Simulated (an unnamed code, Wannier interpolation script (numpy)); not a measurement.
# Spin Hall response of honeycomb As sheet capped with H on both sides

How well does honeycomb As sheet capped with H on both sides turn a charge current into a spin current?

Method: PBE, plane waves, spinors with spin–orbit coupling; Wannier interpolation on the unnamed code's states.

**1. The structure**

The cell holds 4 atoms: 2 As and 2 H. Its edges and angles: a = 4.361 Å, b = 4.361 Å, c = 16.150 Å, α = 90.0°, β = 90.0°, γ = 120.0°. own sheet built from covalent radii, 13 A of vacuum; start for a relaxation. Vacuum lies along c.

 

**2. Coarse relaxation**

The built sheet is only a guess, so atoms and in-plane cell are relaxed first, cheaply: no spin–orbit coupling and a coarse mesh. The height of the cell is held.

File input.yaml:

```yaml
crystal:
  lattice:
    - [4.360931, 0.0, 0.0]
    - [-2.180465, 3.776677, 0.0]
    - [0.0, 0.0, 16.15]
  atoms:
    - { symbol: As, position: [0.33333333, 0.66666667, 0.50464396] }
    - { symbol: As, position: [0.66666667, 0.33333333, 0.49535604] }
    - { symbol: H, position: [0.33333333, 0.66666667, 0.59752322] }
    - { symbol: H, position: [0.66666667, 0.33333333, 0.40247678] }
kpoints:
  mp_grid: { grid: [5, 5, 1] }
scf:
  occupations: { method: fermi_dirac, width: 0.05 }
  max_iter: 100
hamiltonian:
  xc: pbe
relax:
  adjacent_minimum: "off"
  f_tol: 0.05
  max_steps: 40
  cell: { fix: [c, alpha, beta] }
```

Launch:

```
$ dft run input.yaml --threads 4 --pin off --max-ram 10240MiB --backend cpu --events-out ev --progress --plain --runs-dir out
```

Numbers of over 12 decimals in the logs are rounded to 6 here.

The program printed:

```text
Engine: dft, x86_64-unknown-linux-gnu
Pseudopotentials: kind: paw
Pseudopotential: As, paw, valence charge 15, recommended cutoff 420 eV (normal), As.paw
Pseudopotential: H, paw, valence charge 1, recommended cutoff 420 eV (normal), H.paw
Functional definition: PBE
  parameter kappa = 0.804
  parameter beta = 0.066725
  exchange = pbe_x(kappa = kappa, mu = beta*pi^2/3)
[...]
cell:  # Å, volume = 300.4386 Å³
    - [4.634750, -3.068007883022835e-7, 0]
    - [-2.317375, 4.013811, 0]
    - [0, 0, 16.15]
  atoms:
    - { symbol: As, position: [0.333333, 0.666667, 0.499570] }
    - { symbol: As, position: [0.666667, 0.333333, 0.500430] }
    - { symbol: H, position: [0.333333, 0.666667, 0.594395] }
    - { symbol: H, position: [0.666667, 0.333333, 0.405605] }
[key lines of the parts left out:]
SCF converged after 6 iterations
Free energy (F): -9743.517632 eV
Fermi energy:    -1.389655 eV
P = ⅓ Tr σ = 0.0112 GPa (0.112 kbar)
```

Wall time 2.6 s (4 threads of Intel Xeon Platinum 8488C (Sapphire Rapids), shared host); peak memory 0.57 GiB; 8.2 s of CPU time.

The steps of the relaxation:

```
step  energy less that of the first step (eV)  largest force component (eV/Å)  pressure (GPa)  volume (Å³)
   1                                   0.0000                          1.0615            1.99       265.99
   2                                  -0.2209                          0.5315            0.39       292.55
   3                                  -0.3026                          0.0662           -0.02       301.14
   4                                  -0.3030                          0.0038            0.00       300.44
  5*                                  -0.3090                          0.0022            0.01       300.44
```

Relaxation steps marked * repeat the geometry before them on a plane-wave basis chosen anew for their cell, so energy and pressure can jump there.

Forces are held to the 12 operations that the run works with; a distortion that breaks them can't arise in this run.

```
cell as run  before  after  change
      a (Å)   4.361  4.635  +6.3 %
      b (Å)   4.361  4.635  +6.3 %
```

The atoms that moved most (Å, along periodic axes as changes of fractional coordinates times the final cell, across vacuum about the mean position):

```
atom     dx     dy      dz  length
 As2  0.000  0.000   0.082   0.082
 As1  0.000  0.000  -0.082   0.082
  H3  0.000  0.000  -0.051   0.051
  H4  0.000  0.000   0.051   0.051
```

The relaxed structure:

```xyz
4
Lattice="4.6347 0.0000 0.0000 -2.3174 4.0138 0.0000 0.0000 0.0000 16.1500" Properties=species:S:1:pos:R:3
As    0.0000    2.6759    8.0681
As    2.3174    1.3379    8.0819
H     0.0000    2.6759    9.5995
H     2.3174    1.3379    6.5505
```

**3. Relaxation**

A finer mesh and a tighter force limit carry the relaxation on; a new start also renews the basis for the changed cell.

File input.yaml:

```yaml
crystal:
  lattice:
    - [4.6347499404, -3.068e-07, 0.0]
    - [-2.3173747045, 4.013811342, 0.0]
    - [0.0, 0.0, 16.15]
  atoms:
    - { symbol: As, position: [0.3333333333, 0.6666666667, 0.4995699858] }
    - { symbol: As, position: [0.6666666667, 0.3333333333, 0.5004300142] }
    - { symbol: H, position: [0.3333333333, 0.6666666667, 0.5943952957] }
    - { symbol: H, position: [0.6666666667, 0.3333333333, 0.4056047043] }
kpoints:
  mp_grid: { grid: [6, 6, 1] }
scf:
  occupations: { method: fermi_dirac, width: 0.05 }
  max_iter: 100
hamiltonian:
  xc: pbe
relax:
  adjacent_minimum: "off"
  f_tol: 0.01
  max_steps: 60
  cell: { fix: [c, alpha, beta] }
```

The program printed:

```text
[...]
Crystal: 4 atoms, lattice volume = 300.439 Å³
Basis set: ecut = 420 eV, 5891 PW (Γ), exchange–correlation on 64×64×216 points (8 copies of the dense FFT grid, shifted against one another)
Bands: 20, of which v1, the nominal top of the filled ones, is band 16 counted from 1 (15 counted from 0)
Symmetry: 12 space group operations
[...]
k-points: 7 of 36
[...]
cell:  # Å, volume = 300.4386 Å³
    - [4.634750, -3.0680196630009e-7, 0.0]
    - [-2.317375, 4.013811, 0.0]
    - [0.0, 0.0, 16.15]
  atoms:
    - { symbol: As, position: [0.333333, 0.666667, 0.4995699858] }
    - { symbol: As, position: [0.666667, 0.333333, 0.5004300142] }
    - { symbol: H, position: [0.333333, 0.666667, 0.5943952957] }
    - { symbol: H, position: [0.666667, 0.333333, 0.4056047043] }
[key lines of the parts left out:]
SCF converged after 5 iterations
Free energy (F): -9743.471677 eV
Fermi energy:    -1.030274 eV
P = ⅓ Tr σ = 0.0316 GPa (0.316 kbar)
```

Run time: 1.3 s. Hardware: 4 threads; peak memory 0.59 GiB.

Little changed from the start: no atom moved by 0.005 Å and no cell edge by 0.1 %.

**4. SCF on spinors**

Without spin–orbit coupling the spin Hall conductivity of a non-magnetic crystal vanishes, so the run uses two-component states. It also sets the energy scale for the windows of the Wannier step. A path through the zone is solved too, as a test for the model.

input.yaml, the sections that differ from step 3:

```yaml
kpoints:
  mp_grid: { grid: [5, 5, 1] }
  band_path:
    path:
      - [0.0, 0.0, 0.0]
      - [0.5, 0.0, 0.0]
      - [0.3333333333, 0.3333333333, 0.0]
      - [0.0, 0.0, 0.0]
    npoints: 15
scf:
  occupations: { method: fermi_dirac, width: 0.05 }
  n_extra_bands: 10
  max_iter: 120
magnetization:
  noncollinear: true
  spin_orbit: true
output:
  write_bands: true
  eigenvalues: true
checkpoint:
  write: ck
# crystal, hamiltonian: as in step 3
# relax: removed
```

The program printed:

```text
[...]
non-collinear run that drives no moment, with spin-orbit: no starting moment large enough to seed its density (crystal.atoms[].spin), no starting occupations that ask for one, no magnetisation constraint and no magnetic field, so the semilocal B_xc is pinned to zero
Crystal: 4 atoms, lattice volume = 300.439 Å³
Basis set: ecut = 420 eV, 5891 PW (Γ)
Bands: 42, of which v1, the nominal top of the filled ones, is band 32 counted from 1 (31 counted from 0)
Symmetry: 12 space group operations + 12 with time reversal
[...]
k-points: 5 of 25
Projection manifold: j_resolved (fully-relativistic pseudo-atomic orbitals)
[...]
SCF iter   1: F=—  HF=-9744.245065 eV  |F-HF|=—  |Δ(HF+E_count)|=         —  Δρ=2.35e-2  dr2=1.41e0  dr2_m=0.00e0 (ungated)  ethr=3.10e-3  |M|=0.00e0 ∫|m|=0.00e0 μB  |m|>n=0.0e0 m-floor=0.0e0 τ_xc=0.0e0  β_m=0.30  ⟨swp⟩=10.6  Hψ=569  notcnv=0
[...]
spin=Noncollinear: Resta preconditioning applied to the charge; magnetization (m_x, m_y, m_z) channels mix plain (no charge-response kernel on spin).
SCF iter   2: F=—  HF=-9743.972939 eV  |F-HF|=—  |Δ(HF+E_count)|=   2.72e-1  Δρ=1.53e-2  dr2=6.06e-1  dr2_m=0.00e0 (ungated)  ethr=3.10e-3  |M|=0.00e0 ∫|m|=0.00e0 μB  |m|>n=0.0e0 m-floor=0.0e0 τ_xc=0.0e0  β_m=0.58  ⟨swp⟩=2.4  Hψ=140  notcnv=0  defer=8
[...]
SCF iter   7: F=-9743.771959 eV  HF=-9743.771959 eV  |F-HF|=9.78e-8  |Δ(HF+E_count)|=   2.92e-7  Δρ=2.70e-6  dr2=3.37e-8  dr2_m=0.00e0 (ungated)  ethr=3.13e-10  |M|=0.00e0 ∫|m|=0.00e0 μB  |m|>n=0.0e0 m-floor=0.0e0 τ_xc=0.0e0  ⟨swp⟩=14.2  Hψ=488  notcnv=0
SCF 1 converged in 7 iterations: F = -9743.771959 eV  dr2 = 3.37e-8
[...]
NSCF: frozen V_eff on 46 k-points
SCF converged after 7 iterations
Magnetization: |M| = 0.0000 μB,  M = (+0.0000, +0.0000, +0.0000) μB
Absolute magnetization: 0.0000 μB (∫|m|)
  site 0: m = (+0.0000, +0.0000, +0.0000) μB, |m| = 0.0000 μB  (R = 0.63 Å)
  site 1: m = (+0.0000, +0.0000, +0.0000) μB, |m| = 0.0000 μB  (R = 0.63 Å)
  site 2: m = (+0.0000, +0.0000, +0.0000) μB, |m| = 0.0000 μB  (R = 0.63 Å)
  site 3: m = (+0.0000, +0.0000, +0.0000) μB, |m| = 0.0000 μB  (R = 0.63 Å)
Free energy (F): -9743.771959 eV
[...]
Internal energy: -9743.771959 eV  (E = F + TS)
E sigma→0 (E₀):  -9743.771959 eV
Entropy (-TS):   -0.000000 eV (-0.000 meV/atom)
Fermi energy:    -1.405755 eV
[...]
--- Band table (eV; the first three rows and the last of 5) ---
  k-point 0: bands = [... 28 lower, -4.7739, -4.7739, -4.7158, -4.7158, -0.6139, -0.6139, -0.4447, -0.4447, ... 6 higher]
  k-point 1: bands = [... 28 lower, -5.0266, -5.0266, -4.0264, -4.0264, -0.4776, -0.4776, 0.3729, 0.3729, ... 6 higher]
  k-point 2: bands = [... 28 lower, -5.4813, -5.4813, -3.5581, -3.5581, 0.7845, 0.7845, 1.2958, 1.2958, ... 6 higher]
  k-point 4: bands = [... 28 lower, -5.8051, -5.8051, -2.2641, -2.2641, 0.0332, 0.0332, 1.7240, 1.7240, ... 6 higher]
```

Run time: 12 s. Hardware: 4 threads; peak memory 1.2 GiB.

Reading the cycles: dr2 is the Hartree energy of the density residual (eV), the measure of convergence; HF is the Harris–Foulkes estimate of the energy, which meets the free energy F at convergence.

Numbers from this step:

* Fermi energy: -1.406 eV
* gap, the smaller of mesh and path: 0.196 eV

The run, held to time reversal, converged; its Fermi energy lies at -1.41 eV on this program's zero.

**5. Topological invariants**

The run restarts from the converged density, follows the filled states over planes of the zone, and reads parities where the symmetry of the state allows it.

input.yaml, the sections that differ from step 4:

```yaml
kpoints:
  mp_grid: { grid: [5, 5, 1] }
checkpoint:
  read: ck
output:
  topological_invariants: true
# crystal, scf, hamiltonian, magnetization: as in step 4
```

The program printed:

```text
[...]
Crystal: 4 atoms, lattice volume = 300.439 Å³
Basis set: ecut = 420 eV, 5891 PW (Γ)
Bands: 42, of which v1, the nominal top of the filled ones, is band 32 counted from 1 (31 counted from 0)
Symmetry: 12 space group operations + 12 with time reversal
[...]
k-points: 5 of 25
[...]
--- Topological invariants of the lowest 32 bands, as many as the electrons (of this functional, at the state reached) ---
  two sampled axes: the sheet's index is ν = 1
  bands 32 and 33 are separated throughout the plane, as estimated from the states at the SCF's k-points
  smallest direct gap kept (no minimum is searched for): 0.2059 eV, known to 1.4e-3 eV, at k = (0.3354, 0.3354, 0.0000) in reciprocal vectors
  plane       ν
  k3 = 0      1
[key lines of the parts left out:]
Converged-ψ floor refinement (derivative, response, wavefunction or occupation consumer): ⟨swp⟩=5.8  Hψ=862  notcnv=0
SCF converged after 2 iterations
Magnetization: |M| = 0.0000 μB,  M = (+0.0000, +0.0000, +0.0000) μB
Free energy (F): -9743.771959 eV
Fermi energy:    -1.405646 eV
```

The job ended after 9.9 s (4 threads; peak memory 1.2 GiB; 36 s of CPU time).

Planes of the zone:

```
normal   place  result
    b3  centre   ν = 1
```

Odd-parity filled bands at the time-reversal-invariant points:

```
              k  odd bands
(0.0, 0.0, 0.0)         14
(0.0, 0.5, 0.0)         16
(0.5, 0.0, 0.0)         16
(0.5, 0.5, 0.0)         16
```

The Z₂ index is 1: the filled bands are those of a quantum spin Hall system, with protected edge states across the direct gap.

**6. Wannier functions**

Hall sums need up to millions of k-points, far too many to solve directly. Wannier functions carry the Hamiltonian from a coarse mesh to any point. States in the frozen window are kept exactly on the mesh, and the wide outer window gives the s and p orbitals states to project on.

Trial orbitals: As 4s, As 4p and H 1s (20 spinor functions). The windows are counted from -1.03 eV, midway between the highest filled and the lowest empty state of the run before: outer to 10.0 eV above it, frozen to 2.5 eV.

input.yaml: that of step 5 with these lines changed.

```diff
@@ -24,2 +24,9 @@
 output:
-  topological_invariants: true
+  wannier:
+    kmesh: [4, 4, 1]
+    projections:
+      - { species: As, l: s, shell: 4 }
+      - { species: As, l: p, shell: 4 }
+      - { species: H, l: s, shell: 1 }
+    seedname: w
+    disentanglement: { window: [-15.08, 8.97], frozen_window: [-15.08, 1.49] }
```

The program printed:

```text
[...]
Crystal: 4 atoms, lattice volume = 300.439 Å³
Basis set: ecut = 420 eV, 5891 PW (Γ)
Bands: 42, of which v1, the nominal top of the filled ones, is band 32 counted from 1 (31 counted from 0)
Symmetry: 12 space group operations + 12 with time reversal
[...]
k-points: 5 of 25
Projection manifold: j_resolved (fully-relativistic pseudo-atomic orbitals)
[...]
SCF iter   2: F=-9743.771959 eV  HF=-9743.771959 eV  |F-HF|=1.42e-8  |Δ(HF+E_count)|=   7.61e-9  Δρ=1.18e-6  dr2=6.52e-9  dr2_m=0.00e0 (ungated)  ethr=1.07e-10  |M|=0.00e0 ∫|m|=0.00e0 μB  |m|>n=0.0e0 m-floor=0.0e0 τ_xc=0.0e0  ⟨swp⟩=8.2  Hψ=381  notcnv=0
SCF 1 converged in 2 iterations: F = -9743.771959 eV  dr2 = 6.52e-9
[...]
WARN: eigensolver did not converge in 6 slots of this pass, the one above among them; of largest residual over every band (k=2): 2 band(s) unlocked (lowest unlocked band 40, counted from 0; max residual 3.22e-4 eV among the unlocked bands, 3.22e-4 eV over every band); of lowest unlocked band (k=4): band 38
the Wannier pass solved 7 of the 16 points of its mesh, and has the states at the others by symmetry: states obtained by the crystal's operations at points that were solved too leave a residual of 1.71e-13 eV (read by the count's bands and the next), within 1.11e-5 eV
[...]
SCF converged after 2 iterations
Magnetization: |M| = 0.0000 μB,  M = (+0.0000, +0.0000, +0.0000) μB
Absolute magnetization: 0.0000 μB (∫|m|)
  site 0: m = (+0.0000, +0.0000, +0.0000) μB, |m| = 0.0000 μB  (R = 0.63 Å)
  site 1: m = (+0.0000, +0.0000, +0.0000) μB, |m| = 0.0000 μB  (R = 0.63 Å)
  site 2: m = (+0.0000, +0.0000, +0.0000) μB, |m| = 0.0000 μB  (R = 0.63 Å)
  site 3: m = (+0.0000, +0.0000, +0.0000) μB, |m| = 0.0000 μB  (R = 0.63 Å)
Free energy (F): -9743.771959 eV
[...]
Internal energy: -9743.771959 eV  (E = F + TS)
E sigma→0 (E₀):  -9743.771959 eV
Entropy (-TS):   -0.000000 eV (-0.000 meV/atom)
Fermi energy:    -1.405646 eV
[...]
--- Band table (eV; the first three rows and the last of 5) ---
  k-point 0: bands = [... 28 lower, -4.7738, -4.7738, -4.7156, -4.7156, -0.6138, -0.6138, -0.4446, -0.4446, ... 6 higher]
  k-point 1: bands = [... 28 lower, -5.0265, -5.0265, -4.0263, -4.0263, -0.4775, -0.4775, 0.3730, 0.3730, ... 6 higher]
  k-point 2: bands = [... 28 lower, -5.4813, -5.4813, -3.5580, -3.5580, 0.7846, 0.7846, 1.2958, 1.2958, ... 6 higher]
  k-point 4: bands = [... 28 lower, -5.8050, -5.8050, -2.2640, -2.2640, 0.0333, 0.0333, 1.7240, 1.7240, ... 6 higher]
```

Wall time 18 s (4 threads); peak memory 1.3 GiB.

The run warns that some states missed the solver's threshold; the test on the path below shows whether that reached the model.

The run wrote the overlaps, projections and energies for the next step.

**7. Sums over the zone**

Now the model is summed over the zone. Several meshes show the convergence; the finer ones use the symmetry of the state to skip equivalent points.

A script picks the subspace from the projections, lowers the spread by a short descent, and takes spin and orbital operators from the orthonormalised projections. Pairs of states closer than 0.02 eV are damped in the spin and orbital sums (the key broadening serves the optics alone). Meshes are rounded to multiples of the Wannier mesh, and the results are averaged over the point group, which imposes its zeros and equalities. The tops of the windows are set anew from the energies on the Wannier mesh. The cell holds 16.1 Å along the normal, vacuum included. Logs give S/cm of that cell; tables and results give the sheet's conductance, and components with a current or field along the normal have no meaning.

File berry.in:

```
seed = w
model = projections
fermi_energy = -1.03048
temperature = 100
threads = 4
meshes = 40 40 1  88 88 1  132 132 1
reduce_mesh = true
outer_window = -15.08 8.96
frozen_window = -15.08 1.74
subspace_iterations = 15
spread_steps = 150
start = atomic
broadening = 0.1
bands_file = bands.tsv
path = 0 0 0  0.5 0 0  0.33333333 0.33333333 0  0 0 0
check_window = 1.6
```

Launch:

```
$ python berry.py berry.in
```

The program printed:

```text
Wannier interpolation of Berry-phase quantities

 bands 74, functions 20, k-points 16 (4 4 1), neighbours 8
 states in the outer window: 42 to 52; frozen: 16 to 18
 subspace: Omega_I = 32.3558 A^2 after 15 iterations; least singular value of the projections 4.48e-01; spread descent 45 steps; share on the trial orbitals 0.9697
 total spread 38.1511 A^2
   n      centre (A)                     spread (A^2)
   1    0.0000    3.1344    8.2685     1.7969
   2    0.0000    3.1344    8.2685     1.7969
   3    2.3174    0.8794    7.8815     1.7969
   4    2.3174    0.8794    7.8815     1.7969
   5    0.0000    2.7092    7.2656     2.3334
   6    0.0000    2.7092    7.2656     2.3334
[...]
sums are averaged over 24 operations of the point group (12 with time reversal)

 bands on the path within 1.6 eV of the Fermi level: miss against the run's own, r.m.s. 60.0 meV, largest 125 meV (250 levels)
 model ready after 1 s

 anomalous Hall conductivity at the Fermi level (S/cm)
   mesh            T = 0: yz          zx          xy    |  T: yz          zx          xy       seconds   points summed
   40   40    1          0.0         0.0         0.0  |         0.0         0.0         0.0       0.3      1600
   88   88    1          0.0         0.0         0.0  |         0.0         0.0         0.0       0.2       832
  132  132    1          0.0         0.0         0.0  |         0.0         0.0         0.0       0.3      1728
 mesh 40 40 1: spin Hall z:xy x:yz y:zx     227.4      -0.5       0.2; orbital     172.2      18.1       0.8; Nernst   0.000   0.000   0.000
 mesh 88 88 1: spin Hall z:xy x:yz y:zx     230.0      -0.5       0.2; orbital     175.7      18.1       0.9; Nernst   0.000   0.000   0.000
 mesh 132 132 1: spin Hall z:xy x:yz y:zx     229.8      -0.5       0.2; orbital     175.7      18.1       0.9; Nernst   0.000   0.000   0.000
 largest part removed by the averaging on the shifted mesh 40 40 1 (noise of model and mesh): ahc 3, shc 0, ohc 5

 at the Fermi level, T = 100 K: states below 12.000, density of states 0.028 /eV a cell
[...]
plasma energies xx yy zz (eV):    0.233    0.233    0.000
[...]
spin Hall conductivity ((hbar/e) S/cm); rows current, columns field
   x        -0.8        0.0        0.0
             0.0        0.8       -0.5
             0.0       -0.2        0.0
   y         0.0        0.8        0.5
             0.8        0.0        0.0
             0.2        0.0        0.0
   z         0.0      229.8        0.0
          -229.8        0.0        0.0
             0.0        0.0        0.0
 orbital (atom-centred) Hall conductivity ((hbar/e) S/cm); rows current, columns field
   x       -80.6        0.0        0.0
             0.0       80.6       18.1
             0.0       -0.9        0.0
   y         0.0       80.6      -18.1
            80.6        0.0        0.0
             0.9        0.0        0.0
   z         0.0      175.7        0.0
          -175.7        0.0        0.0
             0.0        0.0        0.0
[...]
done after 2 s
```

The job ended after 1.9 s (4 threads; peak memory 0.11 GiB; 4 s of CPU time).

The model misses the run's bands near the Fermi energy by more than 50 meV r.m.s. or 400 meV, so its sums are not taken as properties.

This step gave:

* least singular value of the projections: 0.4477
* miss along the path near the Fermi energy, r.m.s.: 0.06000 eV
* miss along the path near the Fermi energy, largest: 0.1247 eV

**8. Summary of results**

```
Hall conductivities : none obtained
```

No Hall value is taken from this chain: the model missed its limits, as told above.

[Logs and program files are shortened in this print: banners, set-up blocks, solver, clock and traceback lines can be left out without a mark of their own.]

[Logs are printed without paths, hosts, clocks, repeated set-up lines and the standing remarks that a program may print on its own settings, such as how far it seeks lower states.]

[Hosts, paths, dates, database ids (printed as entryN), source tags and the programs' standing remarks are cut or masked in the printed files.]

[Where a cell is said to come from a database of computed structures, the database is the Materials Project.]

[Lattice constants of own cells that a recipe calls measured were typed without a cited source.]
